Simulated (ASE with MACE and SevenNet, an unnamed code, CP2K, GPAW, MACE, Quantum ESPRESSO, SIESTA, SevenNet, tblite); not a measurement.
# Machine-learned potentials on random packing of Ge3N4 (70 atoms): settings against a plane-wave reference

Aim: run random packing of Ge3N4 (70 atoms) in machine-learned potentials and see how near its forces come to a plane-wave reference.

Calculated with ASE with MACE and SevenNet; the method is named at each step.

## (1) The structure

The cell holds 70 atoms: 30 Ge and 40 N. Its edges and angles: a = 9.946 Å, b = 9.946 Å, c = 9.946 Å, α = 90.0°, β = 90.0°, γ = 90.0°. 70 atoms (30 Ge, 40 N) packed at random in a cube at 4.62 g/cm³ and pushed apart as soft spheres, cations and anions kept from their own kind; a start for melting by ab initio MD, not an equilibrated structure. Then every atom was moved at random, 0.02 Å r.m.s. a Cartesian component.

The yardstick, on the same geometry:

| Quantity | Value |
| --- | --- |
| method | Kohn-Sham DFT, PBE, SSSP efficiency 1.3.0 pseudopotentials, plane waves (Quantum ESPRESSO 7.5); sssp-pbe-1.3.0-efficiency, cutoffs 60/480 Ry, Γ point |
| r.m.s. force component | 1.145 eV/Å |
| longest force | 3.745 eV/Å |
| pressure | -5.791 GPa |
| time | 5.5 min on 4 MPI ranks of Intel Xeon Platinum 8375C at 2.90GHz (Ice Lake), shared host |
| CPU time | 22 min |

## (2) MACE MP-0b3 medium potential

Method: machine-learned interatomic potential MACE MP-0b3 medium, trained on PBE(+U) plane-wave data.

Input file run.py:

```python
import numpy as np
from ase.io import read
import mlip  # loads the published weights by name

atoms = read("structure.xyz")
atoms.calc = mlip.calc("mace-mp-0b3-medium")
energy = atoms.get_potential_energy()
forces = atoms.get_forces()
print(f"energy {energy:.6f} eV")
print("forces (eV/A)")
for i, (a, f) in enumerate(zip(atoms, forces)):
    print(f"{i:4d} {a.symbol:2s} {f[0]:10.5f} {f[1]:10.5f} {f[2]:10.5f}")
stress = -atoms.get_stress(voigt=False) * 160.21766
print("stress (GPa, compression positive)")
for row in stress:
    print(" ".join(f"{x:10.4f}" for x in row))
```

Input file structure.xyz:

```xyz
70
Lattice="9.94600 0.00000 0.00000 0.00000 9.94600 0.00000 0.00000 0.00000 9.94600" Properties=species:S:1:pos:R:3 pbc="T T T"
Ge 4.22596 0.14163 6.41079
Ge 2.42951 5.58408 8.95180
Ge 4.37415 8.55744 3.12672
Ge 2.83262 2.91537 8.44933
Ge 0.16829 0.73481 8.29218
Ge 8.36787 0.99380 0.48536
Ge 7.44597 2.05882 4.80362
Ge 9.21387 4.03221 2.26819
Ge 6.85220 7.46766 4.60052
Ge 1.79993 3.42640 6.01295
Ge 6.27971 5.80061 8.08272
Ge 8.54292 6.27483 6.31750
Ge 8.69310 9.25028 2.99206
Ge 1.27836 6.42114 1.58818
Ge 9.10397 2.72610 6.77860
Ge 7.58184 4.73817 0.30803
Ge 6.44501 1.50344 2.25088
Ge 5.72452 4.03360 5.45717
Ge 1.55595 0.95412 1.38737
Ge 7.54265 7.86460 0.75192
Ge 3.91514 7.53181 7.85147
Ge 6.60106 1.46246 8.44147
Ge 6.38722 8.68773 7.29191
Ge 4.46864 5.84765 0.88659
Ge 3.77988 3.54446 2.41409
Ge 1.99746 8.52641 6.22530
Ge 2.69169 0.03491 8.94016
Ge 0.02675 1.93738 3.84652
Ge 4.52255 5.87291 3.65695
Ge 4.90358 8.51865 0.47621
N 3.59051 9.65896 1.88596
N 8.65610 1.04851 2.31294
N 7.29092 7.44766 8.26423
N 2.66463 6.90372 2.78468
N 9.32985 7.34771 9.51305
N 2.57383 1.05905 4.85166
N 1.51478 8.51407 8.57932
N 1.48404 9.64573 3.24986
N 8.16209 9.84395 7.20548
N 3.88352 4.05638 5.06321
N 2.26669 2.78667 3.26507
N 4.85494 1.59643 9.00988
N 9.49545 0.57438 5.20643
N 5.82647 4.02455 1.41571
N 6.26121 2.49396 6.67237
N 0.15078 8.17332 6.32367
N 4.04066 5.19669 7.98863
N 7.36660 3.78087 8.36280
N 8.20704 6.62006 2.02053
N 6.16185 6.35798 0.19783
N 3.54078 2.72491 0.76236
N 4.30702 9.32895 8.35046
N 7.20747 9.39012 4.78243
N 2.38744 1.48166 7.21433
N 3.13727 7.39595 0.45105
N 7.68130 9.37291 9.59699
[... 10 atom lines left out ...]
N 7.63236 2.99902 3.11837
N 1.51786 5.45031 6.66422
N 0.34155 2.13948 0.25223
N 6.38096 9.61291 2.50351
```

On the command line:

```bash
$ OMP_NUM_THREADS=1 python run.py > output.txt
```

The program printed:

```text
energy -376.208299 eV
forces (eV/A)
   0 Ge   -0.28688    1.15881   -1.64340
   1 Ge   -0.19260   -0.25775   -0.57456
   2 Ge    0.26890    1.24114    0.30812
   3 Ge    1.62017   -0.44050    1.51193
   4 Ge   -0.62803   -0.16726   -0.15616
   5 Ge    0.91585    0.12480   -1.41897
   6 Ge   -0.11110   -0.13372    1.30725
   7 Ge    0.45720    0.77491    0.41598
   8 Ge    0.72582    1.76097    0.61695
   9 Ge   -0.07358    1.44348   -1.32208
  10 Ge   -0.57183   -0.64519   -0.68597
  11 Ge    1.08300   -0.14787   -0.43764
  12 Ge   -0.67779   -1.05592    2.15689
  13 Ge   -0.28587   -1.38402   -0.27493
  14 Ge    0.07554    1.44848    1.03126
  15 Ge   -1.09827   -1.43688   -0.16680
  16 Ge   -0.45100    1.09260   -0.58506
  17 Ge   -0.88219   -0.74806    0.80401
  18 Ge    0.61185   -0.19849    1.42162
  19 Ge    1.35223   -0.68096   -1.01709
  20 Ge   -0.44420   -1.60835   -0.36516
  21 Ge   -0.18848    1.69906   -0.70456
  22 Ge    1.87962    1.19274   -0.61146
  23 Ge    0.45746   -0.76088    0.35617
[...]
62 N    -0.65172    0.78815   -0.39686
  63 N    -0.40867   -0.81648   -0.55041
  64 N     0.53165    0.79939    0.25589
  65 N     0.37458   -1.04420    1.03913
  66 N    -0.87731    0.06682    0.35699
  67 N     0.55387   -1.22655   -0.46432
  68 N    -0.71535   -0.85230   -0.59103
  69 N     0.24522   -1.53030    0.67947
stress (GPa, compression positive)
   -8.2868    -0.5201     0.9565
   -0.5201    -7.1478     0.1680
    0.9565     0.1680    -7.5505
```

Banners, paths, timers and routine set-up lines are dropped from the logs unmarked, and long logs keep their key lines alone; longer cuts are marked.

Numbers from this run, and their distance from the reference:

| Property | Result |
| --- | --- |
| r.m.s. force component | 0.8542 eV/Å |
| r.m.s. difference of force components | 579 meV/Å |
| longest difference of force vectors | 2040 meV/Å |
| force difference over r.m.s. force | 50.56 % |
| slope of forces against the reference's | 0.6504 |
| correlation of force components | 0.8719 |
| pressure | -7.662 GPa |
| pressure difference | -1.871 GPa |

Length of the force difference by element (eV/Å):

| element | atoms | mean | most |
| --- | --- | --- | --- |
| Ge | 30 | 0.99 | 1.8 |
| N | 40 | 0.88 | 2.0 |

Local excerpt of 12 atoms (numbers count through the whole input) about N64, picked at random; x, y, z are measured from there.

| atom | x | y | z | distance (Å) | Fx | Fy | Fz (eV/Å) |
| --- | --- | --- | --- | --- | --- | --- | --- |
| N64 | 0.00 | 0.00 | 0.00 | 0.00 | -0.41 | -0.82 | -0.55 |
| N69 | 0.27 | -1.68 | 1.58 | 2.32 | -0.72 | -0.85 | -0.59 |
| Ge15 | -0.91 | -1.09 | -1.84 | 2.33 | 0.08 | 1.45 | 1.03 |
| N48 | -2.65 | -0.04 | -0.26 | 2.66 | 0.21 | 1.42 | 1.35 |
| N61 | 1.26 | 0.62 | 2.32 | 2.71 | -0.33 | 1.61 | 0.61 |
| N65 | -1.02 | 0.63 | -2.54 | 2.81 | 0.53 | 0.80 | 0.26 |
| Ge4 | 2.76 | -0.90 | -0.17 | 2.91 | 1.62 | -0.44 | 1.51 |
| N68 | 1.45 | 1.63 | -1.95 | 2.93 | 0.55 | -1.23 | -0.46 |
| Ge2 | 2.36 | 1.77 | 0.33 | 2.97 | -0.19 | -0.26 | -0.57 |
| Ge16 | -2.43 | 0.92 | 1.64 | 3.07 | -1.10 | -1.44 | -0.17 |
| Ge5 | 0.10 | -3.08 | -0.33 | 3.10 | -0.63 | -0.17 | -0.16 |
| Ge10 | 1.73 | -0.39 | -2.61 | 3.15 | -0.07 | 1.44 | -1.32 |

Atoms are counted from 1 here, from 0 in the log.

Forces lie 51 % from the reference's.

## (3) MACE MPA-0 medium potential

Method: machine-learned interatomic potential MACE MPA-0 medium, trained on PBE(+U) plane-wave data.

run.py: that of step 2 with these lines changed.

```diff
@@ -5,3 +5,3 @@
 atoms = read("structure.xyz")
-atoms.calc = mlip.calc("mace-mp-0b3-medium")
+atoms.calc = mlip.calc("mace-mpa-0-medium")
 energy = atoms.get_potential_energy()
```

structure.xyz is that of step 2.

The program printed:

```text
energy -355.012128 eV
forces (eV/A)
   0 Ge   -0.05732    1.67924   -2.41509
   1 Ge   -1.78818   -0.57630   -0.46737
   2 Ge    0.01722    1.24641    0.62950
   3 Ge    1.23783   -0.49089    1.81745
   4 Ge   -0.18976   -1.28614   -1.01308
   5 Ge    0.55578    0.79272   -1.03860
   6 Ge   -0.44007   -1.12747    1.53334
   7 Ge    0.24404    0.51575    0.37813
   8 Ge    1.08087    1.45153    1.36654
   9 Ge    0.88285    1.76861   -1.66082
  10 Ge   -0.82280   -0.88542    0.04970
  11 Ge    1.91339   -0.21218   -0.35411
  12 Ge   -0.79861   -1.16554    2.62275
  13 Ge    0.40513   -0.66095    0.36866
  14 Ge    0.18844    1.44801    1.11865
  15 Ge   -1.53395   -0.87780    0.52831
  16 Ge   -0.15202    1.35563   -0.04032
  17 Ge   -0.98053   -0.69550    1.25135
  18 Ge    1.74818    0.42697    1.35333
  19 Ge    0.82162   -0.90292   -1.70804
  20 Ge   -1.35497   -2.44616   -1.20205
  21 Ge   -0.05012    1.69241   -1.44364
  22 Ge    2.76786    1.91219   -0.70485
  23 Ge    0.65632   -1.48403    0.29665
[...]
62 N    -0.46566    1.14334   -0.59475
  63 N     0.50039   -1.06042   -0.32677
  64 N     0.19843    0.81749   -0.68072
  65 N    -0.77612   -0.98317    0.76098
  66 N    -1.31371    0.25236    0.51879
  67 N     0.38248   -1.20385    0.19124
  68 N    -1.09309   -1.56529   -0.35898
  69 N     0.29357   -2.17955    0.34488
stress (GPa, compression positive)
   -7.3833    -0.2235     0.5036
   -0.2235    -5.6136    -0.9209
    0.5036    -0.9209    -4.9781
```

Compared with the plane-wave run:

| Quantity | Value |
| --- | --- |
| r.m.s. force component | 1.111 eV/Å |
| r.m.s. difference of force components | 386.7 meV/Å |
| longest difference of force vectors | 1228 meV/Å |
| force difference over r.m.s. force | 33.77 % |
| slope of forces against the reference's | 0.9136 |
| correlation of force components | 0.9417 |
| pressure | -5.992 GPa |
| pressure difference | -0.2007 GPa |

Against the first run (51 %), the force difference from the reference is 34 %.

## (4) SevenNet 0 potential

Method: machine-learned interatomic potential SevenNet 0, trained on PBE(+U) plane-wave data.

run.py: that of step 3 with these lines changed.

```diff
@@ -5,3 +5,3 @@
 atoms = read("structure.xyz")
-atoms.calc = mlip.calc("mace-mpa-0-medium")
+atoms.calc = mlip.calc("7net-0")
 energy = atoms.get_potential_energy()
```

structure.xyz is that of step 3.

The program printed:

```text
energy -358.830933 eV
forces (eV/A)
   0 Ge   -0.57906    1.23396   -1.77061
   1 Ge   -0.30156   -0.34016   -0.98868
   2 Ge   -0.57703    2.03261    0.52398
   3 Ge    1.77517   -0.91797    1.58404
   4 Ge   -0.46805   -0.51605   -0.19710
   5 Ge    0.98548    0.52122   -1.60095
   6 Ge    0.07080   -0.37816    1.30093
   7 Ge   -0.05487   -0.02238   -0.13167
   8 Ge    0.81112    1.01531    1.44116
   9 Ge    1.33495    2.39581   -0.75500
  10 Ge   -0.53499    0.02589   -0.08280
  11 Ge    1.97049   -0.42832    0.05526
  12 Ge   -0.46682   -1.22176    2.48055
  13 Ge    0.36723   -0.89848    0.07956
  14 Ge   -0.04950    1.64984    1.51766
  15 Ge   -1.61856   -1.15956    0.89281
  16 Ge    0.07227    1.49694    0.48660
  17 Ge   -0.89321   -1.02830    1.51194
  18 Ge    1.19756    0.54625    1.42296
  19 Ge    0.31269   -0.84595   -0.84287
  20 Ge   -1.51571   -1.29461   -0.73959
  21 Ge   -0.23472    1.92151   -1.17407
  22 Ge    2.19532    1.15599   -0.97182
  23 Ge    0.25913   -1.25215    0.49546
[...]
62 N    -0.55562    1.10883   -0.58218
  63 N    -0.21932   -0.93844   -1.02026
  64 N     0.19689    1.59427   -0.66321
  65 N    -0.21718   -0.50109    1.18054
  66 N    -0.35069   -0.09678    1.08437
  67 N     0.27338   -1.84670   -0.18096
  68 N    -0.96187   -2.78012   -0.49574
  69 N     0.68261   -1.84390   -0.04962
stress (GPa, compression positive)
   -8.7617     0.3251     1.2188
    0.3251    -8.8749    -0.4166
    1.2188    -0.4166    -7.4236
```

Against the reference:

```yaml
r_m_s_force_component: 1.095 eV/Å
r_m_s_difference_of_force_components: 594.5 meV/Å
longest_difference_of_force_vectors: 2180 meV/Å
force_difference_over_r_m_s_force: 51.91 %
slope_of_forces_against_the_reference_s: 0.8221
correlation_of_force_components: 0.86
pressure: -8.353 GPa
pressure_difference: -2.562 GPa
```

Against the first run (51 %), the force difference from the reference is 52 %.

## (5) All runs compared

Differences are against the plane-wave reference, forces as r.m.s. over components; share is that over the reference's r.m.s. force, slope the least-squares factor from reference forces to these. Total energies of different programs have different zeros and aren't compared.

| run | Δ force, r.m.s. (meV/Å) | share (%) | slope | Δ pressure (GPa) | cores | CPU time | memory (GiB) |
| --- | --- | --- | --- | --- | --- | --- | --- |
| reference | - | - | - | - | 4 | 22 min | 3.5 |
| MACE MP-0b3 medium potential | 579 | 50.6 | 0.650 | -1.87 | 1 | - | - |
| MACE MPA-0 medium potential | 387 | 33.8 | 0.914 | -0.201 | 1 | - | - |
| SevenNet 0 potential | 595 | 51.9 | 0.822 | -2.56 | 1 | - | - |

CPU time is summed over cores on a shared host, where runs went side by side, so it is rough. Memory under MPI is the largest rank's times the ranks.

## (6) Summary of results

```yaml
nearest_in_forces: MACE MPA-0 medium potential, 34 %
```

Machine-learned potentials differ by 34 % (MACE MPA-0 medium potential) to 52 % (SevenNet 0 potential); they were trained on other programs' data. Among those trained on PBE data the slope goes as low as 0.65, with a correlation of 0.87, so directions differ as well as sizes. The reference's pressure holds the uncorrected Pulay stress of its 60 Ry basis, so small pressure differences, and their order, may be the reference's own error. Machine-learned potentials mimic data converged in k, so the reference's own k-point error enters their differences. The reference's pressure of -5.8 GPa belongs to a cell and atoms that aren't relaxed at this level. The electronic-structure runs sample only Γ, in a cell whose shortest periodic width is 10 Å, which is coarse for a cell with partly filled levels.

[Also dropped from logs without a mark: logging warnings of Python, and SIESTA's first energy breakdown and zero terms.]

[Logs are printed without paths, hosts, clocks, repeated set-up lines and the standing remarks that a program may print on its own settings, such as how far it seeks lower states.]

[Hosts, paths, dates, database ids (printed as entryN), source tags and the programs' standing remarks are cut or masked in the printed files.]
